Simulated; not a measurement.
Records of electronic-structure calculations.

## 1T-HfTe2 monolayer in a perpendicular field

The cell holds 3 atoms: 2 Te and 1 Hf. Cell: a = 3.905 Å, b = 3.905 Å, c = 21.589 Å, α = 90.0°, β = 90.0°, γ = 120.0°. Vacuum lies along c.

- method: plane-wave DFT, PBE-D3(BJ), built-in PAW (and 1 further level or step)
- program: unnamed code
- settings of one run: cutoff 420 eV, 12×12×1 k-mesh, smearing width 0.02585 eV, 1 layers, stack 1T-HfTe2 monolayer
- cost: 4 runs, 2.3 min in all on 2 threads of Arm Neoverse V1, shared host (the runs of this entry)
- notes: The program’s warnings: xc potential rough in thin density. The main runs have no spin polarisation; a magnetic state could lie lower and would change these results. Spin-orbit coupling is left out, which matters for the bands of elements this heavy.
- gap without field: none
- work function, upper face: 4.68 eV
- equivalent conductor thickness, atoms held: 6.12 Å

The induced dipole equals that of a perfect conductor 6.12 Å thick, while the outer atoms lie 3.59 Å apart. There is no gap over 0.03 eV, with or without the field.

[Hosts, paths, dates, database ids (printed as entryN), source tags and the programs' standing remarks are cut or masked in the printed files.]

[Maps of the electrostatic potential energy from the program leave out the sawtooth potential of an applied field or a dipole correction, so their vacuum need not be flat; planar profiles and work functions include it.]
